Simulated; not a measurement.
# Simulated STM of Fe(110)-(rectangular two-atom cell)-Br, longbridge site, part 2 of 4

What would an STM show on Fe(110)-(rectangular two-atom cell)-Br, longbridge site at several biases?

Plane-wave DFT, PBE, built-in PAW (the session's first sound run).

So far, work function, upper face (eV): step 2 (relaxation) 4.21.

### Step 3. Images and spectra

This step: plane-wave DFT, PBE, built-in PAW; Tersoff-Hamann images.

In the Tersoff-Hamann model the current follows the density of the states between the Fermi level and the bias, at the tip's place. That density is a faint tail, so the mesh is dense, empty bands are added and converged tightly, and narrow windows give the spectrum.

input.yaml reads:

```yaml
crystal:
  lattice:
    - [4.058792924, 0.0, 0.0]
    - [0.0, 2.87, 0.0]
    - [0.0, 0.0, 25.2201347418]
  atoms:
    - { symbol: Fe, position: [0.0, 0.0, 0.3370322993], spin: 2.5 }
    - { symbol: Fe, position: [0.5, 0.5, 0.3370322993], spin: 2.5 }
    - { symbol: Fe, position: [0.0, 0.5, 0.4174996117], spin: 2.5 }
    - { symbol: Fe, position: [0.5, 0.0, 0.4174996117], spin: 2.5 }
    - { symbol: Fe, position: [0.0, 0.0, 0.4966331637], spin: 2.5 }
    - { symbol: Fe, position: [0.5, 0.5, 0.4972835876], spin: 2.5 }
    - { symbol: Fe, position: [0.0, 0.5, 0.5747668014], spin: 2.5 }
    - { symbol: Fe, position: [0.5, 0.0, 0.5770910656], spin: 2.5 }
    - { symbol: Br, position: [0.0, 0.0, 0.654163292] }
magnetization:
  spin_polarized: true
kpoints:
  mp_grid: { grid: [16, 20, 1] }
hamiltonian:
  xc: pbe
scf:
  occupations: { method: fermi_dirac, width: 0.05 }
  convergence: { dr2_threshold: 1.0e-09 }
  n_extra_bands: 20
efield:
  axis: 3
  dipole_correction: true
  ramp_position: 0.97
  ramp_width: 0.06
output:
  band_densities:
    - { e_range: [-0.2, 0] }
    - { e_range: [-0.7, 0] }
    - { e_range: [-1.5, 0] }
    - { e_range: [0, 0.2] }
    - { e_range: [0, 0.7] }
    - { e_range: [0, 1.5] }
    - { e_range: [-2.0, -1.8] }
    - { e_range: [-1.8, -1.6] }
    - { e_range: [-1.6, -1.4] }
    - { e_range: [-1.4, -1.2] }
    - { e_range: [-1.2, -1.0] }
    - { e_range: [-1.0, -0.8] }
    - { e_range: [-0.8, -0.6] }
    - { e_range: [-0.6, -0.4] }
    - { e_range: [-0.4, -0.2] }
    - { e_range: [0.2, 0.4] }
    - { e_range: [0.4, 0.6] }
    - { e_range: [0.6, 0.8] }
    - { e_range: [0.8, 1.0] }
    - { e_range: [1.0, 1.2] }
    - { e_range: [1.2, 1.4] }
    - { e_range: [1.4, 1.6] }
    - { e_range: [1.6, 1.8] }
    - { e_range: [1.8, 2.0] }
  band_residual_tolerance: 0.0001
  dos: { projected: true, e_range: [-5, 4] }
  write_potential: true
  write_density: true
  volumetric_format: npy
```

Run with:

```console
$ dft run input.yaml --threads 8 --pin off --max-ram 12288MiB --backend cpu --events-out ev --progress --plain --runs-dir out
```

Numbers of over 12 decimals in the logs are rounded to 6 here.

Output:

```text
Warning: the band count 88 (scf.n_extra_bands) hosts the net moment |M| = 20.0000 μB (N_el = 135) but caps the reachable moment at 2·n_bands − N_el = 41.0000 μB, below the 93 bands that the automatic rule leaves for it — a moment growing past the seed, or the majority channel's smearing tail, pins there with fewer empty majority states than that count leaves; raise or omit scf.n_extra_bands unless the cap is intended
[...]
Crystal: 9 atoms, lattice volume = 293.783 Å³
Basis set: ecut = 420 eV, 5757 PW (Γ)
Bands: 88, of which v1, the nominal top of the filled ones, is band 68 counted from 1 (67 counted from 0)
Symmetry: 4 space group operations
k-points: 99 of 320
[...]
Starting moments: Σ|m| = 20 μB on 8 of 9 sites
[...]
SCF iter   1: F=—  HF=-38623.174011 eV  |F-HF|=—  |Δ(HF+E_count)|=         —  Δρ=4.10e-2 (↑2.05e-2 ↓4.10e-2)  dr2=3.85e1  dr2_m=1.46e0  M=19.462 μB ∫|m|=19.697 μB  β_m=1.00  ethr=3.10e-3  p=0.000 e·Å  D=1.40e-6 V/Å  ΔV_dip=-0.00 eV  dr2_dipole=5.49e0  V_vac-E_F(+/−)=7.24/7.24 eV  ⟨swp⟩=10.4  Hψ=91003  notcnv=0  defer=95
[...]
SCF iter  17: F=-38624.868355 eV  HF=-38624.868355 eV  |F-HF|=5.97e-10  |Δ(HF+E_count)|=  3.20e-10  Δρ=2.62e-7 (↑1.75e-7 ↓2.62e-7)  dr2=7.47e-10  dr2_m=2.66e-11  M=20.260 μB ∫|m|=21.162 μB  ethr=1.00e-12  p=0.034 e·Å  D=2.10e-2 V/Å  ΔV_dip=-0.53 eV  dr2_dipole=1.53e-10  V_vac-E_F(+/−)=4.19/4.72 eV  ⟨swp⟩=14.9  Hψ=82089  notcnv=0
SCF 1 converged in 17 iterations: F = -38624.868355 eV  dr2 = 7.47e-10
[...]
solved again in the potential of the output density, not every published eigenvalue holds within its bar: in spin ↑, 913 eigenvalues moved, the lowest at band 0; the one that moved furthest (k=98, band 0), published at -84.581 eV, moved by -0.00018 eV, against a bar of 0.00014 eV; in spin ↓, 554 eigenvalues moved, the lowest at band 0; the one that moved furthest (k=98, band 5), published at -81.322 eV, moved by -0.0 [...]
[...]
NSCF: frozen V_eff on 80 k-points
efield: sawtooth ramp at fractional position 0.9700 (kept from the solve that this one continues, or follows in the run), width 0.0600; the density the first Hamiltonian is built on has a dipole p = 0.034 e·Å; the dipole correction subtracts the counter field D = 2.10e-2 V/Å, which shifts the + side's vacuum level by -0.53 eV against the − side's; the planar-averaged density in the ramp window peaks in size at 1.4e-5 e/Å³
SCF converged after 17 iterations
Magnetization: 20.2597 μB (77.6299 up, 57.3701 down)
Absolute magnetization: 21.1627 μB (∫|ρ↑−ρ↓|, with the PAW one-centre terms)
[...]
Per-site moments (μB) at R_I (Å): [(2.677492, 1.025266), (2.668565, 1.025266), (2.407991, 1.013968), (2.463641, 1.019470), (2.320954, 1.005541), (2.452683, 1.019470), (2.447520, 1.005541), (2.797336, 1.019669), (0.080827, 1.016190)]
Free energy (F): -38624.868355 eV
[...]
Internal energy: -38624.798122 eV  (E = F + TS)
E sigma→0 (E₀):  -38624.833239 eV
Entropy (-TS):   -0.070233 eV (-7.804 meV/atom)
Fermi energy:    3.712327 eV
Dipole field:    D = 0.021010 V/Å  (p = 0.034111 e·Å, saw-weighted, corrected)
Work function:   Φ+ = 4.1945 eV   Φ− = 4.7243 eV
[...]
--- Band table (eV; the first three rows and the last of 198) ---
  k-point 0 ↑: bands = [... 64 lower, 2.5157, 2.5787, 2.5826, 2.6421, 2.6511, 2.7441, 2.7820, 3.1798, ... 16 higher]
  k-point 1 ↑: bands = [... 64 lower, 2.5261, 2.5662, 2.5859, 2.6069, 2.6450, 2.7446, 2.8417, 3.1083, ... 16 higher]
  k-point 2 ↑: bands = [... 64 lower, 2.5273, 2.5542, 2.5890, 2.6057, 2.6304, 2.7447, 2.7463, 2.9925, ... 16 higher]
  k-point 98 ↓: bands = [... 64 lower, 5.3485, 5.3879, 5.3929, 5.4912, 5.5973, 5.7854, 5.8049, 5.8130, ... 16 higher]
--- Band densities, each state counted as filled ---
  window                                       electrons  max residual (eV)  cut levels
  e_range: [-0.2, 0]                 1.112500 + 1.093750             3.7e-6           0
  e_range: [-0.7, 0]                 4.415625 + 4.834375             3.7e-6           0
  e_range: [-1.5, 0]               16.009375 + 12.187500             3.8e-6           0
  e_range: [0, 0.2]                  0.371875 + 0.803125             9.8e-6           0
  e_range: [0, 0.7]                  1.234375 + 2.671875             4.7e-5           0
  e_range: [0, 1.5]                  2.293750 + 9.300000             4.8e-5           0
  e_range: [-2, -1.8]                0.915625 + 0.771875             2.9e-6           0
  e_range: [-1.8, -1.6]              1.871875 + 0.681250             3.1e-6           0
  e_range: [-1.6, -1.4]              2.596875 + 1.606250             2.8e-6           0
  e_range: [-1.4, -1.2]              2.740625 + 1.728125             3.1e-6           0
  e_range: [-1.2, -1]                4.025000 + 1.996875             3.0e-6           0
  e_range: [-1, -0.8]                2.715625 + 1.621875             3.2e-6           0
  e_range: [-0.8, -0.6]              1.484375 + 1.871875             3.2e-6           0
  e_range: [-0.6, -0.4]              1.203125 + 1.546875             3.2e-6           0
  e_range: [-0.4, -0.2]              1.409375 + 1.337500             3.1e-6           0
  e_range: [0.2, 0.4]                0.412500 + 0.750000             1.1e-5           0
  e_range: [0.4, 0.6]                0.287500 + 0.784375             3.2e-5           0
  e_range: [0.6, 0.8]                0.240625 + 0.903125             4.7e-5           0
  e_range: [0.8, 1]                  0.262500 + 1.309375             3.8e-5           0
  e_range: [1, 1.2]                  0.250000 + 1.531250             3.8e-5           0
  e_range: [1.2, 1.4]                0.321875 + 1.928125             3.5e-5           0
  e_range: [1.4, 1.6]                0.268750 + 2.446875             4.8e-5           0
  e_range: [1.6, 1.8]                0.253125 + 2.693750             4.5e-5           0
  e_range: [1.8, 2]                  0.200000 + 3.096875             3.3e-5           0
```

It took 7.4 min on 8 threads of Arm Neoverse N1, shared host; peak memory 5 GiB; 58 min of CPU time.

The column dr2 measures how far the density is from self-consistency, as an energy; F and HF (Harris–Foulkes) agree once it is small.

This step gave:

| Quantity | Value |
| --- | --- |
| energy at zero smearing | -38624.8332 eV |
| total moment | 20.26 μB |
| work function, upper face | 4.194 eV |
| work function, lower face | 4.724 eV |
| dipole along the normal | 0.03411 e·Å |
| decay constant at -0.2 V | 1.181 Å⁻¹ |
| decay constant at -0.7 V | 1.226 Å⁻¹ |
| decay constant at -1.5 V | 1.263 Å⁻¹ |
| decay constant at +0.2 V | 1.142 Å⁻¹ |
| decay constant at +0.7 V | 1.131 Å⁻¹ |
| decay constant at +1.5 V | 1.065 Å⁻¹ |
| step between the vacuum levels | -0.5299 eV |

Tip height over the top atom over a1 and a2. Constant current at the density 3.507e-07 e/Å^3, sample bias +0.2 V.

Values in Å, 12 rows by 16 columns, each cell a mean:
```
4.57 4.56 4.55 4.53 4.50 4.47 4.45 4.43 4.43 4.44 4.46 4.49 4.51 4.54 4.56 4.57
4.57 4.56 4.55 4.52 4.50 4.47 4.45 4.43 4.43 4.44 4.46 4.48 4.51 4.54 4.55 4.56
4.56 4.56 4.54 4.52 4.49 4.47 4.44 4.43 4.42 4.43 4.45 4.48 4.51 4.53 4.55 4.56
4.56 4.55 4.54 4.51 4.49 4.46 4.44 4.43 4.42 4.43 4.45 4.48 4.50 4.53 4.54 4.55
4.55 4.54 4.53 4.51 4.49 4.46 4.44 4.42 4.42 4.43 4.45 4.47 4.50 4.52 4.54 4.55
4.55 4.54 4.53 4.51 4.49 4.46 4.44 4.42 4.42 4.43 4.45 4.47 4.50 4.52 4.54 4.55
4.55 4.54 4.53 4.51 4.49 4.46 4.44 4.42 4.42 4.43 4.45 4.47 4.50 4.52 4.54 4.55
4.55 4.55 4.53 4.51 4.49 4.46 4.44 4.42 4.42 4.43 4.45 4.47 4.50 4.52 4.54 4.55
4.56 4.55 4.54 4.52 4.49 4.47 4.44 4.43 4.42 4.43 4.45 4.48 4.50 4.53 4.55 4.56
4.57 4.56 4.54 4.52 4.50 4.47 4.45 4.43 4.43 4.44 4.46 4.48 4.51 4.53 4.55 4.56
4.57 4.56 4.55 4.53 4.50 4.47 4.45 4.43 4.43 4.44 4.46 4.49 4.51 4.54 4.56 4.57
4.57 4.57 4.55 4.53 4.50 4.47 4.45 4.43 4.43 4.44 4.46 4.49 4.51 4.54 4.56 4.57
```
Columns: a1 from 0 to 0.967; rows upwards: a2 from 0 to 0.95.

Tip height over the top atom over a1 and a2. Constant current at the density 1.170e-05 e/Å^3, sample bias -0.2 V, tip polarisation 0.4 along the up spin.

Ten even steps from '_' (2.66 Å) to '@' (3.19 Å):
```
@@@@@@@@@@%%%%##**++++==--::::::::::--==++++**##%%%%@@@@@@@@
@@@@@@@@@@%%%%##**++====--::::..::::--====++**##%%%%@@@@@@@@
@@@@@@@@%%%%####**++==----::......::----==++**####%%%%@@@@@@
@@@@@@%%%%%%##****++==--::::......::::--==++****##%%%%%%@@@@
@@@@%%%%%%####**++++==--::..........::--==++++**####%%%%%%@@
%%%%%%%%%%##****++==----::....__....::----==++****##%%%%%%%%
%%%%%%%%####****++==--::....______....::--==++****####%%%%%%
%%%%%%####****++====--::..__________..::--====++****####%%%%
%%%%######****++==----::..__________..::----==++****######%%
%%%%######****++==----::..__________..::----==++****######%%
%%%%######****++==----::..__________..::----==++****######%%
%%%%%%####****++====--::..__________..::--====++****####%%%%
%%%%%%%%####****++==--::....______....::--==++****####%%%%%%
%%%%%%%%%%##****++==----::....__....::----==++****##%%%%%%%%
@@@@%%%%%%####**++++==--::..........::--==++++**####%%%%%%@@
@@@@@@%%%%%%##****++==--::::......::::--==++****##%%%%%%@@@@
@@@@@@@@%%%%####**++==----::......::----==++**####%%%%@@@@@@
@@@@@@@@@@%%%%##**++====--::::..::::--====++**##%%%%@@@@@@@@
@@@@@@@@@@%%%%##**++++==--::::::::::--==++++**##%%%%@@@@@@@@
@@@@@@@@@@%%%%##**++++==--::::::::::--==++++**##%%%%@@@@@@@@
```
Columns: a1 from 0 to 0.967; rows upwards: a2 from 0 to 0.95.

Tip height over the top atom over a1 and a2. Constant current at the density 2.797e-07 e/Å^3, sample bias -0.2 V.

Ten even steps from '0' (4.41 Å) to '9' (4.58 Å):
```
999988765543221112234556788999
999988765443221112234456788999
999887765433211111233456778899
999887665432211111223456678899
988877655432111011123455677888
888877654332110001123345677888
888776654322100000122345667788
887776554321100000112345567778
887766554321100000112345566778
877766544321100000112344566777
887766554321100000112345566778
887776554321100000112345567778
888776654322100000122345667788
888877654332110001123345677888
988877655432111011123455677888
999887665432211111223456678899
999887765433211111233456778899
999988765443221112234456788999
999988765543221112234556788999
999988765543221112234556788999
```
Columns: a1 from 0 to 0.967; rows upwards: a2 from 0 to 0.95.

Tip height over the top atom over a1 and a2. Constant current at the density 8.929e-07 e/Å^3, sample bias -0.7 V, tip polarisation 0.4 along the up spin.

Ten even steps from '0' (4.37 Å) to '9' (4.60 Å):
```
999988765543221112234556788999
999988765443211111234456788999
999988765433211111233456788999
999887765432211111223456778899
998887665432111011123456678889
888877654432110001123445677888
888877654322100000122345677888
888776654321100000112345667788
888776654321100000112345667788
888776654321100000112345667788
888776654321100000112345667788
888776654321100000112345667788
888877654322100000122345677888
888877654432110001123445677888
998887665432111011123456678889
999887765432211111223456778899
999988765433211111233456788999
999988765443211111234456788999
999988765543221112234556788999
999988765543221112234556788999
```
Columns: a1 from 0 to 0.967; rows upwards: a2 from 0 to 0.95.

Density over a1 and a2. Constant height 4.5 Å over the top atom, sample bias +0.7 V.

Ten even steps from '_' (1.64 × 1e-6 e/Å³) to '@' (2.45 × 1e-6 e/Å³):
```
@@@@@@@@%%##**++==--::::..__________..::::--==++**##%%@@@@@@
@@@@@@%%%%##**++==--::::..__________..::::--==++**##%%%%@@@@
@@@@@@%%%%##**++==--::....__________....::--==++**##%%%%@@@@
@@@@@@%%%%##**++==--::....__________....::--==++**##%%%%@@@@
@@@@%%%%####**++==--::....__________....::--==++**####%%%%@@
@@@@%%%%##****++==--::....__________....::--==++****##%%%%@@
%%%%%%%%##**++++==--::..______________..::--==++++**##%%%%%%
%%%%%%%%##**++==----::..______________..::----==++**##%%%%%%
%%%%%%####**++==----::..______________..::----==++**####%%%%
%%%%%%####**++==----::..______________..::----==++**####%%%%
%%%%%%####**++==----::..______________..::----==++**####%%%%
%%%%%%%%##**++==----::..______________..::----==++**##%%%%%%
%%%%%%%%##**++++==--::..______________..::--==++++**##%%%%%%
@@@@%%%%##****++==--::....__________....::--==++****##%%%%@@
@@@@%%%%####**++==--::....__________....::--==++**####%%%%@@
@@@@@@%%%%##**++==--::....__________....::--==++**##%%%%@@@@
@@@@@@%%%%##**++==--::....__________....::--==++**##%%%%@@@@
@@@@@@%%%%##**++==--::::..__________..::::--==++**##%%%%@@@@
@@@@@@@@%%##**++==--::::..__________..::::--==++**##%%@@@@@@
@@@@@@@@%%##**++==--::::..__________..::::--==++**##%%@@@@@@
```
Columns: a1 from 0 to 0.967; rows upwards: a2 from 0 to 0.95.

The local density of states 4 A over the top atom by energy, zero at the Fermi level; values in e/(Å³ eV):

| energy (eV) | mean over the cell | over Br (atom 9) | over Fe (atom 7) |
| --- | --- | --- | --- |
| -1.90 | 1.2e-6 | 1.5e-6 | 1.5e-6 |
| -1.70 | 2.6e-6 | 3.5e-6 | 3.5e-6 |
| -1.50 | 2.6e-6 | 3.3e-6 | 3.2e-6 |
| -1.30 | 1.9e-6 | 2.2e-6 | 2.1e-6 |
| -1.10 | 3.9e-6 | 4.9e-6 | 4.3e-6 |
| -0.90 | 3.5e-6 | 4.5e-6 | 4.0e-6 |
| -0.70 | 3.8e-6 | 5.1e-6 | 4.4e-6 |
| -0.50 | 3.4e-6 | 4.6e-6 | 4.1e-6 |
| -0.30 | 2.6e-6 | 3.4e-6 | 3.0e-6 |
| -0.10 | 4.6e-6 | 5.9e-6 | 5.2e-6 |
| 0.10 | 5.5e-6 | 7.0e-6 | 6.4e-6 |
| 0.30 | 1.0e-5 | 1.4e-5 | 1.3e-5 |
| 0.50 | 1.0e-5 | 1.2e-5 | 1.2e-5 |
| 0.70 | 1.0e-5 | 1.3e-5 | 1.2e-5 |
| 0.90 | 1.3e-5 | 1.5e-5 | 1.4e-5 |
| 1.10 | 1.2e-5 | 1.5e-5 | 1.3e-5 |
| 1.30 | 1.8e-5 | 2.2e-5 | 1.9e-5 |
| 1.50 | 2.0e-5 | 2.0e-5 | 1.8e-5 |
| 1.70 | 4.7e-5 | 5.7e-5 | 5.3e-5 |
| 1.90 | 4.9e-5 | 5.9e-5 | 5.2e-5 |

Table of spin polarisation of the vacuum states at 4 A by energy, zero at the Fermi level:

| energy (eV) | mean over the cell | over Br (atom 9) | over Fe (atom 7) |
| --- | --- | --- | --- |
| -1.90 | 0.139 | 0.127 | 0.161 |
| -1.70 | 0.654 | 0.676 | 0.696 |
| -1.50 | 0.682 | 0.669 | 0.694 |
| -1.30 | 0.569 | 0.529 | 0.543 |
| -1.10 | 0.691 | 0.730 | 0.706 |
| -0.90 | 0.651 | 0.721 | 0.694 |
| -0.70 | 0.627 | 0.663 | 0.618 |
| -0.50 | 0.461 | 0.572 | 0.523 |
| -0.30 | 0.489 | 0.671 | 0.615 |
| -0.10 | 0.510 | 0.614 | 0.577 |
| 0.10 | 0.0594 | 0.124 | 0.0450 |
| 0.30 | -0.184 | -0.133 | -0.244 |
| 0.50 | -0.381 | -0.352 | -0.422 |
| 0.70 | -0.122 | -0.0840 | -0.131 |
| 0.90 | -0.191 | -0.0939 | -0.132 |
| 1.10 | -0.216 | -0.117 | -0.166 |
| 1.30 | 0.0201 | 0.102 | 0.00832 |
| 1.50 | -0.454 | -0.350 | -0.391 |
| 1.70 | -0.592 | -0.618 | -0.611 |
| 1.90 | -0.585 | -0.594 | -0.582 |

States from 0 to 1.5 eV. The planar mean of the window's density by height over the top atom:

| height over the top atom (Å) | planar mean of the window's density (e/Å³) |
| --- | --- |
| 1.50 | 0.00356 |
| 1.75 | 0.00212 |
| 2.00 | 0.00126 |
| 2.25 | 7.5e-4 |
| 2.50 | 4.4e-4 |
| 2.75 | 2.6e-4 |
| 3.00 | 1.5e-4 |
| 3.25 | 9.1e-5 |
| 3.50 | 5.3e-5 |
| 3.75 | 3.1e-5 |
| 4.00 | 1.8e-5 |
| 4.25 | 1.1e-5 |
| 4.50 | 6.3e-6 |
| 4.75 | 3.7e-6 |
| 5.00 | 2.2e-6 |
| 5.25 | 1.3e-6 |
| 5.50 | 7.7e-7 |
| 5.75 | 4.6e-7 |
| 6.00 | 2.7e-7 |
| 6.25 | 1.6e-7 |
| 6.50 | 9.6e-8 |
| 6.75 | 5.7e-8 |
| 7.00 | 3.3e-8 |

Projected DOS per atom over height of the atomic layer and energy from the Fermi level. Layers: Fe2 Fe2 Fe2 Fe2 Br from below.

Ten even steps from '0' (0.05 states/eV) to '9' (3.69 states/eV), each cell a mean:
```
00000
00000
00000
11110
35520
44440
33340
21120
11110
21110
44430
56540
89971
54571
32220
53330
44441
44440
12221
22222
12212
00113
```
Columns: height of the atomic layer (Å) from 8.5 to 16.5; rows upwards: energy from the Fermi level (eV) from -4.97 to 3.92.

Site moment by atom:

| atom | site moment (μB) |
| --- | --- |
| Fe1 | 2.68 |
| Fe2 | 2.67 |
| Fe3 | 2.41 |
| Fe4 | 2.46 |
| Fe5 | 2.32 |
| Fe6 | 2.45 |
| Fe7 | 2.45 |
| Fe8 | 2.80 |
| Br9 | 0.08 |

Spin density in the ca plane at fractional y = 0.000, with atoms of Fe and Br within 0.2 Å of it.

Ten even steps from '0' (0.0 e/Å³) to '9' (5.5 e/Å³), each cell a mean:
```
00363000000003520000000000000000000000000000
00010000000000100000000000000000000000000000
00000000000000000000000000000000000000000000
00000000110000000001100000000000000000000000
00000001551000000016510000000000000000000000
00000002771000000028820000000000000000000000
00000001220000000013310000000000000000000000
00000000000000000000000000000000000000000000
00000000000000000000000000000000000000000000
00231000000002210000000000000000000000000000
01594000000004840000000000000000000000000000
```
Columns run along c (16.0 Å, from fractional 0.30 to 0.93 of the cell), rows up along a (4.1 Å). Atoms in or near the plane, at fractional coordinates: Fe at (0.34, 0.00), Fe at (0.42, 0.50), Fe at (0.50, 0.00), Fe at (0.58, 0.50), Br at (0.65, 0.00).

[end of part 2 of 4]

[Logs are printed without paths, hosts, clocks, repeated set-up lines and the standing remarks that a program may print on its own settings, such as how far it seeks lower states.]

[Hosts, paths, dates, database ids (printed as entryN), source tags and the programs' standing remarks are cut or masked in the printed files.]
